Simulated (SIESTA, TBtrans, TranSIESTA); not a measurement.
# 9 atomic layers of Si(001), Si-terminated, between Al(100) leads (relaxed at zero bias, lead layers held): electron transport, part 3 of 4

Wanted: T(E) and the current-voltage curve of 9 atomic layers of Si(001), Si-terminated, between Al(100) leads (relaxed at zero bias, lead layers held). The current runs along the third cell vector; the first and last atoms are layers of the leads.

SIESTA 5.4.2, TranSIESTA 5.4.2 and TBtrans 5.4.2; LDA, numerical atomic orbitals (DZP), PseudoDojo norm-conserving files converted to PSML; Green functions with half-infinite leads (the session's first sound run).

So far. Step 3 (One principal layer of the lead): SIESTA lists orbital radii in bohr. The longest on the lead's atoms, 7.95 bohr, is 4.21 Å, so two such orbitals overlap up to 8.42 Å; the nearest atoms of layers two apart are 10.30 Å apart. The projectors of the pseudopotentials let the Hamiltonian reach a little farther than the overlap. Step 4 (The junction at zero bias): The open region is not held to a fixed charge; it ends 0.012 electron under neutrality, which is small.

## 5. Transmission at zero bias

This step: LDA, numerical atomic orbitals (DZP), PseudoDojo norm-conserving files converted to PSML; open system by non-equilibrium Green functions (TBtrans 5.4.2).

T(E) comes from the Green function of the saved Hamiltonian with both leads attached, energy by energy.

TBT.fdf reads:

```
TS.Voltage 0 eV
%block TBT.k
  12 0 0 0.0
  0 12 0 0.0
  0 0 1 0.0
%endblock TBT.k
%block TBT.Contour.line
  from -1.02 eV to 1.02 eV
  delta 0.04 eV
  method mid-rule
%endblock TBT.Contour.line
TBT.T.Bulk true
TBT.DOS.Gf true
TBT.T.Eig 0
TBT.Elecs.Eta 0.0001 eV
%include DEV.fdf
```

Command:

```
$ OMP_NUM_THREADS=1 mpirun -n 4 tbtrans TBT.fdf > main.tbt0.out
```

Log:

```text
[set-up: chosen lines alone; mixer, timer, moment and ruler lines and repeats of a warning are left out throughout]
                           *  WELCOME TO TBtrans  *
reinit: Reading from file TBT.fdf
reinit: System Label: DEV
tbt: Number of transport k-points = 74
tbt: Electronic temperature (reference)             =  300.0000 K
tbt: No applied bias
tbt:           >> Electrodes <<
tbt: >> Left
tbt:   Chemical shift                               =    0.000000 eV
tbt:   Electronic temperature                       =  300.000000 K
tbt:   Electrode self-energy imaginary Eta          =  0.1000E-03 eV
tbt: >> Right
tbt:   Chemical shift                               =    0.000000 eV
tbt:   Electronic temperature                       =  300.000000 K
tbt:   Electrode self-energy imaginary Eta          =  0.1000E-03 eV
ts:              >> TBtrans contour <<
 Left principal cell is perfect!
 Right principal cell is perfect!
Region (19): [A]-device
  [ 9 -- 27 ]
  [ 1 -- 8 ]
  [ 9 -- 14 ]
  [ 28 -- 35 ]
  [ 21 -- 27 ]
Region (3): [TRI] device region
tbt: [memory] sum of electrode and sparse: 23.627 MB
tbt: Estimated file size of DEV.TBT.nc: 6.602 MB
[...]
Currents (ensure entire Fermi function window):
Left -> Right, V [V] / I [A]:  0.00000     V /  0.00000     A
Left -> Right, V [V] / P [W]:  0.00000     V /  0.00000     W
```

Run time: 3.7 min. Hardware: 4 MPI ranks of Intel Xeon Platinum 8259CL at 2.50GHz (Skylake/Cascade Lake), shared host; peak memory 0.28 GiB.

Numbers from this step:

```
transmission at the Fermi level : 0.1474
open channels of the lead       : 3.284
conductance                     : 0.1505 G₀
conductance per area            : 7.14e13 S/m²
```

One spin. The transmission by energy, zero at the Fermi level:

energy (eV), transmission and a bar from the least value:
```
   -1.000      0.357 ######################
   -0.920      0.346 #####################
   -0.800      0.270 #############
   -0.720      0.213 ########
   -0.600      0.194 ######
   -0.520      0.143 ##
   -0.440      0.126 
   -0.320      0.128 
   -0.240      0.139 #
   -0.160      0.142 #
   -0.040      0.149 ##
    0.000      0.147 ##
    0.040      0.150 ##
    0.160      0.174 ####
    0.240      0.199 #######
    0.320      0.238 ##########
    0.440      0.227 #########
    0.520      0.274 ##############
    0.600      0.315 ##################
    0.640      0.339 ####################
    0.720      0.328 ###################
    0.800      0.338 ####################
    0.920      0.369 #######################
    1.000      0.447 ##############################
```

At the mean Fermi level; k in fractions of b1, b2. Transmission by k, the first 40 of 74 rows:

```
      k1       k2    weight         t
 -0.4167        0   0.01389   0.05524
 -0.3333        0   0.01389    0.2158
   -0.25        0   0.01389    0.3013
 -0.1667        0   0.01389    0.4991
-0.08333        0   0.01389     1.188
       0        0  0.006944       1.8
     0.5        0  0.006944   1.03e-4
 -0.4167  0.08333   0.01389   0.01102
 -0.3333  0.08333   0.01389   0.07414
   -0.25  0.08333   0.01389   0.07561
 -0.1667  0.08333   0.01389   0.03391
-0.08333  0.08333   0.01389    0.3969
       0  0.08333   0.01389     1.114
 0.08333  0.08333   0.01389    0.3969
  0.1667  0.08333   0.01389   0.03391
    0.25  0.08333   0.01389   0.07561
  0.3333  0.08333   0.01389   0.07414
  0.4167  0.08333   0.01389   0.01102
     0.5  0.08333   0.01389  0.009385
 -0.4167   0.1667   0.01389   0.02358
 -0.3333   0.1667   0.01389   0.03528
   -0.25   0.1667   0.01389    0.0454
 -0.1667   0.1667   0.01389   0.07153
-0.08333   0.1667   0.01389   0.03226
       0   0.1667   0.01389    0.4819
 0.08333   0.1667   0.01389   0.03226
  0.1667   0.1667   0.01389   0.07153
    0.25   0.1667   0.01389    0.0454
  0.3333   0.1667   0.01389   0.03528
  0.4167   0.1667   0.01389   0.02358
     0.5   0.1667   0.01389   0.02816
 -0.4167     0.25   0.01389   0.09093
 -0.3333     0.25   0.01389   0.05365
   -0.25     0.25   0.01389   0.06944
 -0.1667     0.25   0.01389   0.04891
-0.08333     0.25   0.01389   0.07256
       0     0.25   0.01389    0.2911
 0.08333     0.25   0.01389   0.07256
  0.1667     0.25   0.01389   0.04891
    0.25     0.25   0.01389   0.06944
```

Mulliken DOS an atom, one spin over height of the atomic layer and energy from the Fermi level.

Values in states/eV, 22 rows by 14 columns, each cell a mean:
```
0.213 0.247 0.220 0.218 0.178 0.148 0.149 0.149 0.178 0.215 0.219 0.248 0.265 0.237
0.186 0.222 0.204 0.189 0.148 0.126 0.124 0.128 0.149 0.189 0.203 0.218 0.219 0.192
0.175 0.214 0.200 0.174 0.125 0.111 0.108 0.111 0.125 0.174 0.201 0.214 0.212 0.191
0.169 0.209 0.200 0.180 0.130 0.117 0.121 0.118 0.133 0.183 0.203 0.207 0.191 0.170
0.169 0.209 0.205 0.183 0.131 0.122 0.124 0.121 0.131 0.185 0.209 0.205 0.188 0.166
0.178 0.224 0.237 0.197 0.116 0.105 0.105 0.106 0.118 0.200 0.237 0.224 0.206 0.181
0.169 0.221 0.227 0.185 0.106 0.089 0.086 0.089 0.104 0.183 0.227 0.213 0.187 0.167
0.188 0.235 0.224 0.196 0.124 0.104 0.109 0.103 0.118 0.188 0.219 0.218 0.203 0.178
0.179 0.216 0.195 0.174 0.112 0.091 0.099 0.090 0.107 0.168 0.192 0.203 0.194 0.168
0.177 0.202 0.184 0.145 0.086 0.070 0.066 0.071 0.090 0.151 0.188 0.203 0.198 0.176
0.172 0.191 0.171 0.130 0.075 0.061 0.061 0.061 0.076 0.131 0.172 0.189 0.196 0.180
0.180 0.197 0.170 0.128 0.077 0.062 0.064 0.062 0.077 0.128 0.168 0.192 0.206 0.190
0.171 0.202 0.180 0.136 0.082 0.064 0.068 0.065 0.082 0.137 0.180 0.200 0.198 0.170
0.167 0.196 0.180 0.127 0.070 0.054 0.052 0.054 0.070 0.131 0.184 0.195 0.188 0.153
0.169 0.188 0.168 0.117 0.067 0.051 0.048 0.051 0.066 0.116 0.166 0.182 0.185 0.152
0.166 0.186 0.166 0.115 0.067 0.051 0.048 0.050 0.066 0.113 0.163 0.183 0.189 0.152
0.172 0.190 0.180 0.126 0.077 0.059 0.055 0.057 0.072 0.114 0.166 0.180 0.187 0.155
0.182 0.200 0.187 0.130 0.080 0.063 0.061 0.062 0.078 0.123 0.179 0.192 0.205 0.171
0.162 0.183 0.185 0.131 0.086 0.070 0.068 0.070 0.085 0.127 0.181 0.181 0.185 0.158
0.167 0.190 0.197 0.144 0.103 0.087 0.088 0.089 0.100 0.141 0.196 0.189 0.190 0.170
0.160 0.181 0.182 0.134 0.103 0.090 0.088 0.089 0.102 0.133 0.182 0.179 0.183 0.158
0.162 0.182 0.185 0.138 0.111 0.098 0.097 0.098 0.110 0.136 0.183 0.179 0.185 0.155
```
Columns: height of the atomic layer (Å) from 9.01 to 28.3 (not evenly spaced); rows upwards: energy from the Fermi level (eV) from -1 to 1.

One spin. Open channels of the lead against energy, zero at the Fermi level:

```
energy (eV)  open channels of the lead
     -1.000                       3.09
     -0.920                       3.14
     -0.800                       3.09
     -0.720                       3.03
     -0.600                       3.12
     -0.520                       3.01
     -0.440                       3.06
     -0.320                       3.20
     -0.240                       3.26
     -0.160                       3.26
     -0.040                       3.37
      0.000                       3.28
      0.040                       3.23
      0.160                       3.17
      0.240                       3.19
      0.320                       3.41
      0.440                       3.38
      0.520                       3.55
      0.600                       3.64
      0.720                       3.60
      0.800                       3.66
      0.920                       3.58
      1.000                       3.71
```

One spin; device region. Table of density of states, device by energy, zero at the Fermi level; read off at these points:

energy (eV), density of states, device (states/eV) and a bar from the least value:
```
   -1.000       2.92 ######
   -0.960       2.86 #####
   -0.880       2.83 #####
   -0.840       2.82 #####
   -0.800       3.04 #########
   -0.720       2.69 ##
   -0.680       2.73 ###
   -0.640       2.91 ######
   -0.560       2.75 ###
   -0.520       2.80 ####
   -0.440       2.57 
   -0.400       2.62 #
   -0.360       2.61 #
   -0.280       2.67 ##
   -0.240       2.74 ###
   -0.200       2.72 ###
   -0.120       2.84 #####
   -0.080       2.93 #######
   -0.040       2.86 #####
    0.000       2.76 ###
    0.040       2.67 ##
    0.080       2.96 #######
    0.120       3.14 ##########
    0.200       2.91 ######
    0.240       2.95 #######
    0.280       4.06 ###########################
    0.360       3.16 ###########
    0.400       3.13 ##########
    0.440       3.26 #############
    0.480       3.62 ###################
    0.520       3.36 ##############
    0.560       3.28 #############
    0.640       3.33 ##############
    0.680       3.26 #############
    0.720       3.28 #############
    0.800       3.45 ################
    0.840       3.39 ###############
    0.880       3.48 #################
    0.960       4.20 ##############################
    1.000       4.10 ############################
```

The conductance is 0.150 G0. By hand: With G0 = 2e²/h = 77.48 µS, G = 0.150 × 77.48 µS = 11.7 µS, a resistance of 85.8 kΩ a cell. Per area that is a resistance of 0.0140 Ω µm².

## 6. Self-consistent junction under bias

This step: LDA, numerical atomic orbitals (DZP), PseudoDojo norm-conserving files converted to PSML; open system by non-equilibrium Green functions (TranSIESTA 5.4.2).

The lower lead's level is set to +0.1 eV and the upper one's to -0.1 eV. The run starts from the density of the voltage before, since a large jump in bias often fails to converge.

DEV.fdf reads:

```
SystemLabel DEV
NumberOfAtoms 35
NumberOfSpecies 2
%block ChemicalSpeciesLabel
  1 13 Al
  2 14 Si
%endblock ChemicalSpeciesLabel
LatticeConstant 1.0 Ang
%block LatticeVectors
  4.040000 0.000000 0.000000
  0.000000 4.040000 0.000000
  0.000000 0.000000 37.333827
%endblock LatticeVectors
AtomicCoordinatesFormat Ang
%block AtomicCoordinatesAndAtomicSpecies
  0.000000 0.000000 1.010000 1
  2.020000 2.020000 1.010000 1
  2.020000 0.000000 3.030000 1
  0.000000 2.020000 3.030000 1
  0.000000 0.000000 5.050000 1
  2.020000 2.020000 5.050000 1
  2.020000 0.000000 7.070000 1
  0.000000 2.020000 7.070000 1
  0.000000 0.000000 8.950688 1
  2.020000 2.020000 9.062992 1
  2.020000 0.000000 10.887175 1
  0.000000 2.020000 11.029634 1
  0.000000 0.000000 12.587007 2
  2.020000 -0.000000 13.886383 2
  2.020000 2.020000 15.134429 2
  -0.000000 2.020000 16.392812 2
  0.000000 0.000000 17.657100 2
  2.020000 0.000000 18.921423 2
  2.020000 2.020000 20.180318 2
  0.000000 2.020000 21.429381 2
  0.000000 0.000000 22.731397 2
  2.020000 0.000000 24.291261 1
  0.000000 2.020000 24.434438 1
  0.000000 0.000000 26.385585 1
  2.020000 2.020000 26.267788 1
  2.020000 -0.000000 28.303128 1
  0.000000 2.020000 28.281997 1
  0.000000 0.000000 30.263827 1
  2.020000 2.020000 30.263827 1
  2.020000 0.000000 32.283827 1
  0.000000 2.020000 32.283827 1
  0.000000 0.000000 34.303827 1
  2.020000 2.020000 34.303827 1
  2.020000 0.000000 36.323827 1
  0.000000 2.020000 36.323827 1
%endblock AtomicCoordinatesAndAtomicSpecies
XC.Functional LDA
XC.Authors PW92
PAO.BasisSize DZP
PAO.EnergyShift 0.01 Ry
PAO.SplitNorm 0.15
Mesh.Cutoff 250 Ry
ElectronicTemperature 300 K
Spin non-polarized
MaxSCFIterations 120
SCF.MustConverge true
SCF.DM.Tolerance 0.002
SCF.H.Tolerance 0.03 eV
TS.SCF.DM.Tolerance 0.0001
TS.SCF.H.Tolerance 3.675e-04 Ry
SCF.Mixer.Method Pulay
SCF.Mixer.Weight 0.05
SCF.Mixer.History 4
WriteMullikenPop 1
%block kgrid.MonkhorstPack
  6 0 0 0.0
  0 6 0 0.0
  0 0 2 0.0
%endblock kgrid.MonkhorstPack
%block TS.Elecs
  Left
  Right
%endblock TS.Elecs
%block TS.Elec.Left
  HS ELEC.TSHS
  DM-init bulk
  chemical-potential Left
  semi-inf-direction -A3
  electrode-position 1
  bulk true
  Eta 0.0001 eV
  Out-of-core true
  tbt.Out-of-core false
%endblock TS.Elec.Left
%block TS.Elec.Right
  HS ELEC.TSHS
  DM-init bulk
  chemical-potential Right
  semi-inf-direction +A3
  electrode-position end -1
  bulk true
  Eta 0.0001 eV
  Out-of-core true
  tbt.Out-of-core false
%endblock TS.Elec.Right
%block TS.ChemPots
  Left
  Right
%endblock TS.ChemPots
%block TS.ChemPot.Left
  mu V/2
  contour.eq
    begin
      C-Left
      T-Left
    end
%endblock TS.ChemPot.Left
%block TS.Contour.C-Left
  part circle
  from -30.0 eV + V/2 to -10 kT + V/2
  points 25
  method g-legendre
%endblock TS.Contour.C-Left
%block TS.Contour.T-Left
  part tail
  from prev to inf
  points 10
  method g-fermi
%endblock TS.Contour.T-Left
%block TS.ChemPot.Right
  mu -V/2
  contour.eq
    begin
      C-Right
      T-Right
    end
%endblock TS.ChemPot.Right
%block TS.Contour.C-Right
  part circle
  from -30.0 eV - V/2 to -10 kT - V/2
  points 25
  method g-legendre
%endblock TS.Contour.C-Right
%block TS.Contour.T-Right
  part tail
  from prev to inf
  points 10
  method g-fermi
%endblock TS.Contour.T-Right
TS.Elecs.Neglect.Principal true
TS.Contours.Eq.Pole 2.5 eV
%block TS.Contours.nEq
  neq
%endblock TS.Contours.nEq
%block TS.Contour.nEq.neq
  part line
  from -|V|/2 - 5 kT to |V|/2 + 5 kT
  delta 0.02 eV
  method mid-rule
%endblock TS.Contour.nEq.neq
Diag.ParallelOverK true
SaveElectrostaticPotential true
DM.UseSaveDM true
SolutionMethod transiesta
TS.Voltage 0.2 eV
TS.SCF.dQ.Converge false
TS.Contours.nEq.Eta 0.005 eV
```

Command:

```
$ OMP_NUM_THREADS=1 mpirun -n 4 siesta DEV.fdf > main.scf0.2.out
```

Log:

```text
[set-up: chosen lines alone; mixer, timer, moment and ruler lines and repeats of a warning are left out throughout]
                           *  WELCOME TO SIESTA  *
reinit: Reading from file DEV.fdf
reinit: System Label: DEV
# WARNING: This information might be incomplete!
siesta: System type = bulk
initatomlists: Number of atoms, orbitals, and projectors:     35   455   630
redata: Spin configuration                          = none
redata: Mesh Cutoff                                 =   250.0000 Ry
redata: Max. number of SCF Iter                     =      120
Total number of electrons:   114.000000
siesta: k-grid: Number of k-points = 46
Electrode: Left has very few k-points in the semi-infinite direction, at least 20 is recommended.
ts: Voltage                                         =    0.2000 Volts
ts: Electronic temperature                          =  300.000000 K
ts: Solution method                                 =    BTD
ts:           >> Electrodes <<
ts: >> Left
ts:   Semi-infinite direction for electrode         = negative wrt. E3
ts:   Chemical shift                                =    0.100000 eV
ts:   Electronic temperature                        =  300.000000 K
ts:   Bulk H, S in electrode region                 =    T
ts: >> Right
ts:   Semi-infinite direction for electrode         = positive wrt. E3
ts:   Chemical shift                                =   -0.100000 eV
ts:   Electronic temperature                        =  300.000000 K
ts:   Bulk H, S in electrode region                 =    T
ts:            >> Residual contour <<
ts:    Number of poles                              =   16
ts:    Number of poles                              =   16
ts:          >> Equilibrium contour <<
ts:         >> non-Equilibrium contour <<
 Left principal cell is perfect!
 Right principal cell is perfect!
Attempting to read DM, EDM from TSDE file... Succeeded...
                     *  WELCOME TO TRANSIESTA  *
InitMesh: MESH = 40 x 40 x 360 = 576000
InitMesh: Mesh cutoff (required, used) =   250.000   256.982 Ry
[...]
transiesta: Charge distribution, target =    114.00000
Total charge                  [Q]  :    113.98773
Device                        [D]  :     63.91837
Left                          [E1] :    21.61401
Left                 / device [C1] :     2.14993
Right                         [E2] :    21.61401
Right                / device [C2] :     2.30542
Other                         [O]  :      2.38599
Excess charge                [dQ]  : -1.22713E-02
ts-q:         D        E1        C1        E2        C2         dQ
ts-q:    63.995    21.614     2.538    21.614     1.032 -0.821E+00
[...]
iscf     Eharris(eV)        E_KS(eV)     FreeEng(eV)     dDmax    Ef(eV) dHmax(eV)
ts-scf:    1    -3062.651972    -3183.736749    -3183.736749  0.267010 -5.080562 53.609576
ts-q:   118.820    21.614   -93.012    21.614     2.809 -0.398E+02
ts-scf:    2   127456.274212    39137.694536    39137.694536175.767181 -5.080562**********
[... further lines left out ...]
ts-scf:  118    -1277.067666    -3154.738804    -3154.738804135.582177 -5.080562 68.605899
ts-q:   163.082    21.614   -26.322    21.614  -170.096 -0.102E+03
ts-scf:  119   277282.405979    91241.671948    91241.671948227.180535 -5.080562**********
ts-q:    71.065    21.614    -5.574    21.614     1.953 -0.942E+00
ts-scf:  120     2696.470975    -3063.692335    -3063.692335229.888258 -5.080562103.634384
SCF_NOT_CONV: SCF did not converge in maximum number of steps (required).
[...]
Stopping Program from Node:    0
```

Wall time 70 min (4 MPI ranks); peak memory 1.4 GiB.

The run stopped without converging, so none of its numbers is a property of the system.

Under bias the cycle did not settle; smaller steps in voltage or gentler mixing are the usual cure. The sweep ends here.

(Part 3 of 4 ends here.)

[Logs are printed without paths, hosts, clocks, repeated set-up lines and the standing remarks that a program may print on its own settings, such as how far it seeks lower states.]

[Hosts, paths, dates, database ids (printed as entryN), source tags and the programs' standing remarks are cut or masked in the printed files.]

[The hand estimate by Mott's formula is printed only where it lies within 25 % of the full integral.]
